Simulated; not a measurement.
## Photoemission of OH on a BN sheet in every 18 sites

Aim: core-level components, unfolded bands and work function of OH on a BN sheet in every 18 sites.

Method: DFT, PBE, plane-wave PAW, default files, scalar-relativistic.

Report form: the programs' logs are mostly left out.

## 1. Starting point

The cell holds 2 atoms: 1 B and 1 N. Cell: a = 2.512 Å, b = 2.512 Å, c = 16.000 Å, α = 90.0°, β = 90.0°, γ = 120.0°. It derives from BN. Vacuum lies along c.

## 2. The plain sheet

The plain sheet, as typed and not relaxed, is the reference.

input.yaml reads:

```yaml
crystal:
  lattice:
    - [2.512, 0.0, 0.0]
    - [-1.256, 2.1754558143, 0.0]
    - [0.0, 0.0, 16.0]
  atoms:
    - { symbol: B, position: [0.3333333333, 0.6666666667, 0.5] }
    - { symbol: "N", position: [0.6666666667, 0.3333333333, 0.5] }
kpoints:
  mp_grid: { grid: [30, 30, 1] }
  band_path:
    path:
      - [0.3333333333333, 0.3333333333333, 0.0]
      - [0.0, 0.0, 0.0]
      - [0.5, 0.0, 0.0]
      - [0.3333333333333, 0.3333333333333, 0.0]
    npoints: 20
scf:
  occupations: { method: fermi_dirac, width: 0.03 }
  n_extra_bands: 8
hamiltonian:
  xc: pbe
  pseudopotentials: { kind: paw }
output:
  forces: true
  write_potential: true
  volumetric_format: []
  efg: { contact_densities: true }
  dos:
    projected: true
    de: 0.05
    e_range: [-30, 12]
    method: { smearing: { sigma: 0.1, scheme: gaussian } }
  fatbands: true
```

On the command line:

```bash
dft run input.yaml --threads 8 --pin off --max-ram 12288MiB --backend cpu --events-out ev --progress --plain --runs-dir out
```

Elapsed: 3 s, on 8 threads of Arm Neoverse V2, shared host; peak memory 0.5 GiB; 18 s of CPU time.

This step gave:

```yaml
free_energy: -542.4274 eV
fermi_energy: -1.312 eV
symmetry_operations: 12
gap_on_the_k_mesh: 4.665 eV
zero_of_energy: valence-band maximum
share_of_occupied_states_in_no_projected_shell: 0.0064 of the occupied states in the window
gap_on_the_path: 4.665 eV
least_direct_gap_on_the_path: 4.665 eV
valence_top_on_path: 0 eV
ionisation_potential_upper_face: 5.820 eV
upper_vacuum_level_less_the_lowest_empty_level_kohn_sham_affinity: 1.155 eV
ionisation_potential_lower_face: 5.820 eV
```

Electronic bands along the path, in eV, zero at the valence-band maximum; v1 is the highest filled band, c1 the lowest empty one:

```csv
point,v3,v2,v1,c1,c2
K,-7.86,-7.16,0.00,4.67,12.35
halfway,-5.51,-3.91,-3.16,7.30,7.63
Γ,-5.20,-1.35,-1.35,4.69,5.66
halfway,-5.09,-3.65,-2.95,6.63,7.37
M,-8.85,-4.13,-0.90,4.79,9.66
halfway,-8.53,-5.47,-0.54,4.83,11.51
K,-7.86,-7.16,0.00,4.67,12.35
```

Of the projections kept (B1, N2, not projected), the largest for each band there; the rest of the weight can lie on other orbitals:

```csv
point,v3,v2,v1,c1,c2
K,N2 0.58,N2 0.69,N2 0.99,B1 0.99,not projected 1.00
Γ,N2 0.55,N2 0.78,N2 0.78,not projected 0.74,not projected 0.79
M,N2 0.70,N2 0.66,N2 0.86,B1 0.83,B1 0.60
K,N2 0.58,N2 0.69,N2 0.99,B1 0.99,not projected 1.00
```

Simulated valence spectra by photon energy, shown to 13 eV, since a deeper line would dwarf them at some energies; the 100 % can be that line's tail at the edge; this run's widths, added to any smearing of the DOS itself: Gaussian 0.2 eV, Lorentzian 0.1 eV plus 0.03 an eV of depth. Intensity against binding energy, zero at the valence-band maximum; values in % of the maximum within 13 eV:

```csv
binding energy (eV),21.2 eV,40.8 eV,1486.7 eV,5950 eV,9251.7 eV
-1.0,1.21,1.30,1.54,1.47,1.48
-0.5,2.16,2.32,2.06,1.73,1.69
0.0,18.8,20.7,10.0,4.10,3.33
0.5,47.0,50.7,22.6,7.83,5.90
1.0,68.8,72.6,31.6,10.6,7.91
1.5,67.2,69.3,31.3,12.0,9.52
2.0,66.3,67.6,34.4,16.9,14.7
2.5,66.1,66.9,38.4,22.6,20.5
3.0,70.8,71.3,45.7,30.2,28.2
3.5,79.7,80.0,55.7,39.5,37.5
4.0,98.1,98.2,71.8,52.9,50.5
4.5,85.5,86.1,76.2,62.9,61.3
5.0,69.4,70.7,77.0,69.5,68.7
5.5,48.0,50.6,74.9,74.3,74.4
6.0,41.2,44.2,76.0,78.0,78.4
6.5,38.6,42.1,80.4,84.2,84.9
7.0,36.0,39.6,81.3,86.3,87.2
7.5,37.9,41.4,82.5,87.5,88.4
8.0,56.6,60.7,99.9,99.9,99.8
8.5,45.3,49.7,83.6,82.2,81.7
9.0,15.6,17.3,32.3,32.8,32.7
9.5,4.05,4.66,12.7,14.4,14.7
10.0,2.08,2.56,10.4,12.6,13.0
10.5,1.34,1.83,10.7,13.5,13.9
11.0,0.959,1.52,12.3,15.8,16.5
11.5,-,1.42,15.3,19.9,20.8
12.0,-,1.50,20.4,26.9,28.0
12.5,-,1.81,29.8,39.4,41.1
```

Maxima picked by a test of local sharpness, so broad peaks and shoulders can be missing; peaks within 0.45 eV of a curve's cut are left out. Valence peaks, by row:

```csv
photon energy (eV),binding energy (eV),height (% of the maximum within 13 eV),main shell,its share (%)
21.2,8.028,56.88,N 2p,80.3
21.2,4.128,100,N 2p,77.26
21.2,2.778,69.97,N 2p,79.88
21.2,2.378,68.25,N 2p,81.13
21.2,1.878,67.87,N 2p,83
21.2,1.528,67.42,N 2p,84.85
21.2,0.9775,69.18,N 2p,89.5
40.8,14.63,33.39,N 2s,64.12
40.8,8.028,61.04,N 2p,83.64
40.8,4.078,100,N 2p,86.42
40.8,2.778,70.59,N 2p,88.48
40.8,2.378,69.19,N 2p,89.42
40.8,1.878,69.32,N 2p,90.81
40.8,1.528,69.48,N 2p,92.01
40.8,0.9275,73.19,N 2p,94.88
1487,14.58,749.2,N 2s,97.44
1487,8.028,100,B 2s,43.51
1487,6.878,81.84,N 2s,44.47
1487,6.578,81.05,N 2s,43.79
1487,6.178,78.49,N 2s,42.88
1487,5.528,75.02,N 2s,41.21
1487,5.028,77.45,N 2s,36.39
1487,4.478,76.32,N 2p,41.85
1487,2.428,39.01,N 2p,67.3
1487,0.9275,31.88,N 2p,93.35
5950,14.58,998.6,N 2s,98.03
5950,7.978,100,N 2s,47.22
5950,6.928,86.69,N 2s,56.62
5950,6.228,81.23,N 2s,55.3
5950,5.528,74.69,N 2s,55.51
5950,5.078,71.09,N 2s,54.02
5950,0.9775,10.68,N 2p,78.23
9252,14.58,1044,N 2s,98.13
9252,7.978,100,N 2s,49.41
9252,6.928,87.52,N 2s,58.69
9252,6.228,81.74,N 2s,57.51
9252,5.528,74.81,N 2s,58
9252,5.078,70.43,N 2s,57.07
9252,0.9775,7.928,N 2p,70.22
```

From the valence-band maximum. Table of planar mean, electrostatic potential by z:

```csv
z (Å),"planar mean, electrostatic potential (eV)"
0.00,5.82
0.44,5.82
0.89,5.82
1.33,5.82
1.78,5.82
2.07,5.82
2.52,5.82
2.96,5.82
3.41,5.82
3.85,5.82
4.30,5.82
4.74,5.82
5.19,5.82
5.63,5.80
5.93,5.76
6.37,5.56
6.81,4.65
7.26,0.592
7.70,-16.5
8.15,-21.4
8.59,-3.57
9.04,3.88
9.48,5.39
9.93,5.73
10.22,5.79
10.67,5.81
11.11,5.82
11.56,5.82
12.00,5.82
12.44,5.82
12.89,5.82
13.33,5.82
13.78,5.82
14.07,5.82
14.52,5.82
14.96,5.82
15.41,5.82
15.85,5.82
```

The spectra weight each projected shell by its atomic cross section (Dirac–Hartree–Slater) and angular factor, for linear light with the analyser at 30° from the polarisation. Broadening, on top of any smearing of the DOS itself: a Gaussian of 0.2 eV and a Lorentzian of 0.1 eV plus 0.03 times the binding energy (full widths), Fermi edge at 300 K. Each atom is damped by exp[−depth/(λ cos θ)], θ = 60° from the normal, λ from the universal curve. Curves are cut 10 eV under the photon energy, above any shell that the free atom's threshold puts out of reach, or at the lower edge of the window: 11.2 eV at 21.2 eV, 19.3 eV at 40.8 eV, 19.3 eV at 1486.7 eV, 19.3 eV at 5950 eV and 19.3 eV at 9251.7 eV. Dipole terms alone, which is rough above 3 keV; no background, satellites or final-state effects.

Share of each shell in the spectrum's area (%), by photon energy:

```csv
shell,21.2 eV,40.8 eV,1486.7 eV,5950 eV,9251.7 eV
B 2s,2.5,4.9,10.8,9.6,9.3
B 2p,15.9,9.8,0.3,0.1,0.0
N 2s,0.0,9.7,81.0,88.5,89.5
N 2p,81.6,75.6,7.9,1.8,1.2
```

## 3. Relaxation

System of this step: B9HN9O. The cell holds 20 atoms: 1 H, 1 O, 9 N and 9 B. Cell: a = 7.536 Å, b = 7.536 Å, c = 16.643 Å, α = 90.0°, β = 90.0°, γ = 120.0°. It derives from BN. How the cell was made: modified sheet; group set above the sheet; group: OH. Vacuum lies along c.

Levels and vacuum steps follow bond lengths, so the atoms are relaxed first. A dipole correction cancels the field between unlike faces.

input.yaml reads:

```yaml
crystal:
  lattice:
    - [7.536, 0.0, 0.0]
    - [-3.768, 6.5263674429, 0.0]
    - [0.0, 0.0, 16.6427723984]
  atoms:
    - { symbol: H, position: [0.632118783, 0.113631954, 0.579397], spin: 0.3 }
    - { symbol: O, position: [0.559870247, 0.114838616, 0.530268623], spin: 0.3 }
    - { symbol: "N", position: [0.555323233, 0.109884301, 0.440453098], spin: 0.3 }
    - { symbol: B, position: [0.448997414, 0.890927195, 0.423198394], spin: 0.3 }
    - { symbol: B, position: [0.112299734, 0.224626645, 0.423011141] }
    - { symbol: B, position: [0.778366912, 0.223630806, 0.422935704], spin: 0.3 }
    - { symbol: "N", position: [0.557304652, 0.777481745, 0.422878007], spin: 0.3 }
    - { symbol: B, position: [0.446407207, 0.222171778, 0.422789686], spin: 0.3 }
    - { symbol: B, position: [0.108345505, 0.885853518, 0.422245637] }
    - { symbol: B, position: [0.776520691, 0.554412411, 0.422239309] }
    - { symbol: "N", position: [0.219367673, 0.777446256, 0.422119538], spin: 0.3 }
    - { symbol: B, position: [0.775889653, 0.887522878, 0.422087349] }
    - { symbol: "N", position: [0.888830627, 0.445711892, 0.422000162], spin: 0.3 }
    - { symbol: "N", position: [0.890888306, 0.780029123, 0.421852348] }
    - { symbol: "N", position: [0.223142587, 0.443006662, 0.421850702] }
    - { symbol: "N", position: [0.55964757, 0.445384477, 0.421825691], spin: 0.3 }
    - { symbol: B, position: [0.440810167, 0.555893563, 0.421525332] }
    - { symbol: B, position: [0.11441238, 0.559276101, 0.421256193] }
    - { symbol: "N", position: [0.221652998, 0.112872415, 0.420904213], spin: 0.3 }
    - { symbol: "N", position: [0.889659123, 0.110212298, 0.420603], spin: 0.3 }
magnetization:
  spin_polarized: true
kpoints:
  mp_grid: { grid: [6, 6, 1] }
scf:
  occupations: { method: fermi_dirac, width: 0.03 }
  n_extra_bands: 16
hamiltonian:
  xc: pbe
  pseudopotentials: { kind: paw }
output:
  forces: true
  write_potential: true
  volumetric_format: []
efield:
  axis: 3
  dipole_correction: true
relax:
  f_tol: 0.03
  max_steps: 45
```

Elapsed: 5.5 min, on 8 threads; peak memory 2.8 GiB; 43 min of CPU time.

The steps of the relaxation:

```csv
step,energy less that of the first step (eV),largest force component (eV/Å)
1,0.0000,6.5324
2,-1.1030,5.7605
3,-2.4039,3.2696
4,-2.8517,2.1295
5,-2.9810,0.9991
6,-3.0141,0.0450
7,-3.0141,0.0452
8,-3.0147,0.1353
9,-3.0159,0.0151
10,-3.0159,0.0201
11,-3.0160,0.0648
12,-3.0161,0.0079
13,-3.0161,0.0070
```

The atoms that moved most (Å):

```csv
atom,dx,dy,dz,length
O2,-0.363,-0.340,0.512,0.714
N3,0.027,0.025,-0.304,0.306
H1,-0.096,0.115,0.001,0.150
B17,0.055,0.013,0.003,0.057
N11,0.047,0.015,-0.028,0.056
B9,0.038,0.035,-0.022,0.056
B6,0.039,0.012,-0.030,0.050
B5,0.030,0.000,-0.034,0.046
```

This step gave:

```
free energy               : -5462.3319 eV
Fermi energy              : -3.384 eV
gap by band count         : 0.9189 eV
magnetization             : 1.0000 μB
absolute magnetization    : 1.079 μB
symmetry operations       : 1
work function, upper face : 5.880 eV
work function, lower face : 5.361 eV
```

The relaxation ends 151 meV an atom lower, with a largest force component of 0.0070 eV/Å.

## 4. Bands, DOS and potential

The main run: bands along the zone's path, the projected DOS and the planar potential. The cell holds 9 small cells, so the bands are unfolded.

input.yaml reads:

```yaml
crystal:
  lattice:
    - [7.536, 0.0, 0.0]
    - [-3.768, 6.5263674429, 0.0]
    - [0.0, 0.0, 16.6427723984]
  atoms:
    - { symbol: H, position: [0.6282259092, 0.1312751313, 0.5794704603], spin: 0.3 }
    - { symbol: O, position: [0.4856685034, 0.0627968173, 0.5610448532], spin: 0.3 }
    - { symbol: "N", position: [0.5608433549, 0.1137260814, 0.4221901517], spin: 0.3 }
    - { symbol: B, position: [0.448179137, 0.8894501072, 0.4235176083], spin: 0.3 }
    - { symbol: B, position: [0.1162607722, 0.2245810338, 0.4209422457] }
    - { symbol: B, position: [0.7844072869, 0.2254581271, 0.4211530554], spin: 0.3 }
    - { symbol: "N", position: [0.5602291565, 0.7798219383, 0.4217335866], spin: 0.3 }
    - { symbol: B, position: [0.4482067185, 0.2251985112, 0.4229187511], spin: 0.3 }
    - { symbol: B, position: [0.1160830035, 0.8911638298, 0.4209387242] }
    - { symbol: B, position: [0.7823205803, 0.5578751738, 0.4212481617] }
    - { symbol: "N", position: [0.2267391706, 0.7797810194, 0.4204599134], spin: 0.3 }
    - { symbol: B, position: [0.7822203397, 0.8907787484, 0.4213654469] }
    - { symbol: "N", position: [0.8937778009, 0.4467629494, 0.4207469719], spin: 0.3 }
    - { symbol: "N", position: [0.8935745072, 0.7799793971, 0.420895468] }
    - { symbol: "N", position: [0.2269362619, 0.4466531642, 0.4211554079] }
    - { symbol: "N", position: [0.5601946052, 0.4467411337, 0.4216115677], spin: 0.3 }
    - { symbol: B, position: [0.449139658, 0.5578297539, 0.4216758667] }
    - { symbol: B, position: [0.1162905824, 0.5581512512, 0.4208164701] }
    - { symbol: "N", position: [0.2268167838, 0.113379231, 0.4205553758], spin: 0.3 }
    - { symbol: "N", position: [0.8937413297, 0.1134112343, 0.4210010405], spin: 0.3 }
magnetization:
  spin_polarized: true
kpoints:
  mp_grid: { grid: [6, 6, 1] }
scf:
  occupations: { method: fermi_dirac, width: 0.03 }
  n_extra_bands: 16
hamiltonian:
  xc: pbe
  pseudopotentials: { kind: paw }
output:
  forces: true
  write_potential: true
  volumetric_format: []
  efg: { contact_densities: true }
  dos:
    projected:
      site_lists:
        centre: [2, 1, 0, 7, 3, 5]
        next_shell: [15, 12, 6, 19, 18, 10, 9, 11, 8]
        far: [4, 16, 14, 13, 17]
    de: 0.05
    e_range: [-30, 12]
    method: { smearing: { sigma: 0.15, scheme: gaussian } }
  eigenstates:
    kpoints:
      - [0.0, 0.0, 0.0]
      - [-0.0625, -0.0625, 0.0]
      - [-0.125, -0.125, 0.0]
      - [-0.1875, -0.1875, 0.0]
      - [-0.25, -0.25, 0.0]
      - [-0.3125, -0.3125, 0.0]
      # [... 29 more points ...]
      - [0.125, -0.25, 0.0]
      - [0.0625, -0.125, 0.0]
    e_range: [-10.0, 5.0]
    unfold: { supercell_matrix: [[3, 0, 0], [0, 3, 0], [0, 0, 1]] }
efield:
  axis: 3
  dipole_correction: true
```

It took 2.4 min on 8 threads; peak memory 3.6 GiB.

This step gave:

| Item | Value |
| --- | --- |
| zero of energy | Fermi level |
| share of occupied states in no projected shell | 0.0066 of the occupied states in the window |
| DOS at the Fermi level | 4.00e-4 states/eV/cell |

A(k,E), total, spin up over k along the path and E. Zero: Fermi level.

Ten even steps from '_' (0.00 eV⁻¹) to '@' (2.01 eV⁻¹), each cell a mean:
```
==++--______________==++++++==::____________==++++++++++++==
..______________________..______________________________....
____________________________________________________________
____________________________________________________________
____________________________________________________________
____________________________________________________________
____________________________________________________________
==::__________________________________________________..::==
::====..____________________________________..::::--++++--::
__....==..__________..--**==..__________..--======::....____
______..--..______..##@@##@@@@==..______::--..______________
________..::....--**++..____--++++--..::--..________________
__________::--======__________--::==##==..__________________
____________++##++::____________++====++++==::..____________
__________==--==**--..........::==**......--==++++::________
________----::==..--====----====::::--__________..==::______
______==--..==________..::::..______--..____________==..____
__..==....==..______________________..--______________==::__
++==....==..__________________________::::______________==++
++======..______________________________--::____________::++
::::::____________________________________--::....::==++==::
____________________________________________--++++==::______
```
Columns: k along the path (Å⁻¹) from 0 to 3.95; rows upwards: E (eV) from -9.7 to 4.7.

A(k,E), total, spin dn over k along the path and E. Zero: Fermi level.

Ten even steps from '_' (0.00 eV⁻¹) to '@' (1.94 eV⁻¹), each cell a mean:
```
++++--______________==++++++==::____________==++++++++++++++
..______________________________________________________....
____________________________________________________________
____________________________________________________________
____________________________________________________________
____________________________________________________________
....__________________________________________________......
::..____________________________________________________::::
==++==..________________....________________....::--==++====
____::==____________..--**==..____________::==++==--..______
______..==..______..##@@##%%@@==..______::==..______________
________::==..__--**++..____--++++--..::==__________________
__________..========__________--::==%%++..__________________
__________..++%%++::__________..**====++++==::::..__________
__________==--==##--....____..::++##......--==++++::________
________----..==..--++++==++++==..::--__________..==::______
______==--..==________......________--..____________==::____
__..==....==..______________________..--______________==::__
++++....==..__________________________::::______________==++
++====++..______________________________--::____________::++
::::::____________________________________--::....::==++==::
____________________________________________--++++==::______
```
Columns: k along the path (Å⁻¹) from 0 to 3.95; rows upwards: E (eV) from -9.7 to 4.7.

[end of part 1 of 2]

[Logs are printed without paths, hosts, clocks, repeated set-up lines and the standing remarks that a program may print on its own settings, such as how far it seeks lower states.]

[Hosts, paths, dates, database ids (printed as entryN), source tags and the programs' standing remarks are cut or masked in the printed files.]

[Maps of the electrostatic potential energy from the program leave out the sawtooth potential of an applied field or a dipole correction, so their vacuum need not be flat; work functions include it.]
